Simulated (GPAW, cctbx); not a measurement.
## Bonding in GaN as X-rays see it

Question: by how much does bonding change the X-ray structure factors of GaN, how firmly does DFT give the change, and what does a routine refinement make of it?

The structure was built from the rock-salt structure type, with a starting volume within about 10 % of a database entry's, and then relaxed; it need not be the stable form. All numbers below are calculated.

**1. Find the equilibrium geometry**

The density hangs on the geometry, so cell and atoms are relaxed first, with the symmetry held. The cutoff is set higher than for the density because stress converges slowly with plane waves.

Settings: GPAW 26.7.0, PBE, 900 eV, 6×6×6 k-points, Fermi–Dirac width 0.05 eV, BFGS to 0.03 eV/Å.

```text
cell
1.0
     0.000000000    2.027441044    2.027441044
     2.027441044    0.000000000    2.027441044
     2.027441044    2.027441044    0.000000000
Ga N
1 1
Direct
0.000000000 0.000000000 0.000000000
0.500000000 0.500000000 0.500000000
```

```console
$ OMP_NUM_THREADS=1 mpirun -n 4 gpaw python run.py > gpaw.log
```

```text
BFGS:    0      -10.895490        2.958002
BFGS:    1      -11.187172        1.658278
BFGS:    2      -11.342583        0.294357
BFGS:    3      -11.348713        0.041709
BFGS:    4      -11.348889        0.001557
cell  3.0289 3.0289 3.0289  60.00 60.00 60.00
volume 19.650 A^3, largest force 0.000 eV/A, largest stress 0.03 GPa
```

The cell moved far, while the k-mesh and basis were chosen for the start, so the final shape may be somewhat biased.

After 4 steps the volume has changed by +17.9 % and the energy by -0.453 eV; the largest stress left is 0.03 GPa. It took 11 s on 4 cores of Arm Neoverse V1 (shared host), peak memory 0.66 GiB.

Relaxed structure: Fm-3m (no. 225), a = 4.2836 Å, b = 4.2836 Å, c = 4.2836 Å, α = 90.00°, β = 90.00°, γ = 90.00°.

```csv
atom,mult.,x,y,z
Ga1,4,0,0,0
N1,4,1/2,0,0
```

**2. Density and charge transfer**

X-rays see the whole electron density, so the PAW density is rebuilt with its core regions. Subtracting spherical free atoms from the same code cancels the cores and leaves the deformation density Δρ, the part due to bonding.

Settings: PBE, 550 eV, 8×8×8 k-points, Fermi–Dirac width 0.05 eV; primitive cell of 2 atoms.

```console
$ OMP_NUM_THREADS=1 mpirun -n 4 gpaw python run.py > gpaw.log
```

```text
|iter:   1|       0s |  -12.573171 | -0.28 |       |
|iter:   2|       0s |  -12.172411 | -1.89 | -0.60 |
|iter:   3|       0s |  -11.042896 | -0.67 | -0.65 |
...
|iter:   6|       1s |  -11.038935c| -5.53 | -2.84 |
|iter:   7|       1s |  -11.038945c| -6.16 | -3.20 |
|iter:   8|       1s |  -11.038945c| -8.19c| -4.40c|
```

```text
grid (36, 36, 36)  electrons 38.000  moved by bonding 0.555 e
deformation density beyond 0.5 A of the nuclei: max 0.165, min -0.112 e/A^3
atom        x       y       z   Voronoi charge  moment
Ga1    0.0000  0.0000  0.0000      0.467       0.00
N 2    0.5000  0.5000  0.5000     -0.467       0.00
mean inner potential of superposed free atoms 22.954 V
total magnetic moment 0.000 muB
```

Deformation density in a plane through the shortest contact of the Ga atom at the origin, in 0.01 e/Å³ (clipped at ±99); x from -1.6 to 3.7 Å, y from 2.4 down to -2.4 Å:

```text
 -9  -4  10  14   .   .  14  10  -4  -9   .   .  -8  -4  10  13
 -7  -3  11  15   .   .  15  11  -4  -6   .   .  -6  -4  11  15
-11  -4   5  10  15  15  10   5  -4 -11  -7  -7 -11  -4   5  10
 -3  -3  -1   4   9   9   4  -1  -3  -3  -2  -2  -3  -3  -1   4
  7   1  -3  -6  -7  -7  -6  -3   1   7  12  12   8   1  -3  -6
 11   7  -4 -10   .   . -10  -4   8  11   .   .  11   8  -4 -11
 16  11  -4  -5   .   .  -5  -4  12  16   .   .  16  12  -3  -6
 11   8  -4 -10   .   . -11  -4   8  11   .   .  11   8  -4 -10
  7   1  -4  -6  -7  -7  -6  -3   1   7  12  12   8   1  -3  -6
 -3  -3  -1   4   9   9   4  -1  -3  -3  -2  -2  -3  -3  -1   4
-11  -4   5  10  15  15  10   5  -4 -11  -8  -7 -11  -4   5  10
 -7  -3  11  15   .   .  15  11  -4  -7   .   .  -6  -4  11  15
 -9  -4  10  14   .   .  13  10  -4  -8   .   .  -9  -4  10  14
```

Atoms in or within 0.15 Å of the plane: Ga (2.1, 2.1), Ga (2.1, -2.1), Ga (0.0, 0.0), N (2.1, 0.0), N (0.0, 2.1), N (0.0, -2.1) Å. Dots mark points within about 0.45 Å of a nucleus; large values next to them are atomic features.

N gains most (-0.47 e) and Ga loses most (+0.47 e), as electronegativity suggests. Such charges fall far short of formal ones, since overlapping free atoms already put density on their neighbours. Along the shortest contact from the Ga atom at the map's origin, Ga–N at 2.14 Å, Δρ is +0.04 e/Å³ at the midpoint; the highest value on the line, +0.17, lies at the edge of the range, 0.5 Å from N, and is an atomic rather than a bond feature: little sits at the middle, as in a polar contact, whose build-up shifts to the more electronegative atom. At the midpoints of other shortest contacts it is -0.02 (Ga–Ga, 3.03 Å) e/Å³. Point values carry grid noise of about 0.01 e/Å³. The run needed 8 iterations, 4.9 s.

**3. From the density to structure factors**

The Fourier components of Δρ, added to those of the free atoms, give the static X-ray structure factors; the Mott–Bethe relation turns them into the Fourier components V of the potential that fast electrons feel.

```text
static structure factors of the conventional cell: F in electrons, V (Mott-Bethe) in volts
   h  k  l      d  |F| table  |F| free   |F| DFT   change   |V| free  |V| DFT  change %
   1  1  1  2.4731    81.309    81.265    79.776   -1.489     5.255    5.787     10.1
   0  2  0  2.1418   111.242   110.924   111.703    0.780    10.988   10.780     -1.9
   0  2  2  1.5145    93.664    93.266    93.350    0.083     7.856    7.845     -0.1
   1  3  1  1.2916    64.745    64.417    64.838    0.421     3.072    3.031     -1.3
   2  2  2  1.2366    82.009    81.772    81.758   -0.014     6.262    6.263      0.0
   0  4  0  1.0709    73.462    73.328    73.575    0.247     5.261    5.245     -0.3
   1  3  3  0.9827    53.094    52.893    53.132    0.239     2.428    2.414     -0.6
   0  4  2  0.9578    66.854    66.770    66.876    0.106     4.560    4.554     -0.1
```

The largest X-ray change is -1.49 e on 111, 1.8 % of |F|. For electrons V goes as (Z − F)/g², so a change of F counts against Z − F, which is small at low angle and wherever the atoms' terms cancel: |V| of 111 moves by +10.1 % (5.25 to 5.79 V) against -1.8 % in |F|. The last three rows change by 0.25 e or less, against 1.49 e at the top: the effect is concentrated at low angle. The tabulated Hartree–Fock atoms differ from the free DFT atoms by up to 0.40 e, so the choice of reference atom matters too.

**4. The functional ladder**

The same geometry is run with other functionals, to see whether the bonding signal is larger than the spread between approximations. Free atoms are LDA for LDA and PBE otherwise, meta-GGAs and hybrids keep PBE cores; hybrids take a coarser mesh, so PBE is repeated on it.

```
                run  ΔF 111 (e)  ΔF 020 (e)  ΔF 131 (e)  q(N) (e)  moved (e)     time
                PBE      -1.489      +0.780      +0.421    -0.467      0.555    4.9 s
                LDA      -1.426      +0.750      +0.407    -0.447      0.534    4.7 s
               RPBE      -1.514      +0.790      +0.459    -0.480      0.569    4.9 s
             r2SCAN      -1.591      +0.831      +0.493    -0.508      0.604    7.3 s
        HSE06 5×5×5      -1.605      +0.782      +0.493    -0.510      0.602  4.1 min
          PBE 5×5×5      -1.511      +0.794      +0.424    -0.474      0.563    4.4 s
         PBE 300 eV      -1.111      +0.423      +0.772    -0.409      0.601      4 s
         PBE 750 eV      -1.508      +0.799      +0.398    -0.469      0.555      5 s
          PBE 3×3×3      -1.643      +0.907      +0.439    -0.512      0.612    4.1 s
PBE 2×2×2 (unsound)      -1.684      +1.147      +0.412    -0.518      0.650    4.3 s
```

At the base's settings ΔF(111) spans -1.591 to -1.426 e, a spread of 11 % of the PBE value; over the three listed reflections the spread is at most 20 %, so sign and size hold across the functionals. Like for like on the coarse mesh, ΔF(111) goes from -1.511 e (PBE) to -1.605 e (HSE06), at 57 times the time; the mesh alone moves PBE by -0.022 e. The run marked unsound (k-mesh far too coarse) misses ΔF(111) by 0.195 e. The hybrid runs use crystal symmetry and a single coarse mesh, with no separate check of either. Times are from shared hosts.

**5. Refining ordinary atoms against data with bonding**

Routine crystallography fits spherical atoms. To see the bias, intensities are simulated from tabulated atoms plus the DFT change ΔF, so that bonding alone can misfit (892 reflections of the full sphere, merged to the counts below, to 0.45 Å, 0.5 % proportional noise plus counting noise, assumed isotropic U as listed, Δρ smeared by the mean U) and refined with cctbx over different ranges.

```csv
range,data,R1,GooF,U Ga1 (true 0.0035),U N1 (true 0.0054),largest shift (Å),"Δρ max, min (e/Å³)"
all data,39,0.0030,2.94,0.0035,0.0055,0.0000,"0.16, -0.15"
"low resolution, d > 0.84",9,0.0050,5.77,0.0031,0.0061,0.0000,"0.16, -0.11"
"high order, d < 0.75",27,0.0014,0.90,0.0035,0.0054,0.0000,"0.05, -0.08"
"occupancies free, d > 0.7",15,0.0034,4.29,0.0034,0.0068,0.0000,"0.15, -0.10"
```

With all data GooF is 2.94, so the misfit of spherical atoms stands above the noise; the top residual peak lies 0.64 Å from N and 1.50 Å from Ga. No U is off by more than 3 s.u. at low resolution. Symmetry fixes every coordinate, so the shifts are zero by construction. With Ga1 held at 1 and the scale free, the other occupancies refine to N1 1.034(0.019), within three s.u. of full.

**6. Answer**

Bonding moves 0.56 e in the primitive cell of GaN and changes the structure factors of the conventional cell in the table above by at most 1.49 e (111, 1.8 %). The shortest bond, Ga–N, has Δρ = +0.04 e/Å³ at its midpoint, low for a shared bond; with the charge transfer this is a polar contact. At the base's settings ΔF(111) spans -1.591 to -1.426 e, a spread of 11 % of the PBE value; over the three listed reflections the spread is at most 20 %, so sign and size hold across the functionals. With all data GooF is 2.94, so the misfit of spherical atoms stands above the noise. Limits: static density, frozen cores, no spin–orbit coupling.

[Outputs are excerpts: Python notices, other lines and further rows are left out; steps that failed or that the build refused (PBEsol, TPSS) are not shown.]

[Logs are printed without paths, hosts, clocks, repeated set-up lines and the standing remarks that a program may print on its own settings, such as how far it seeks lower states.]
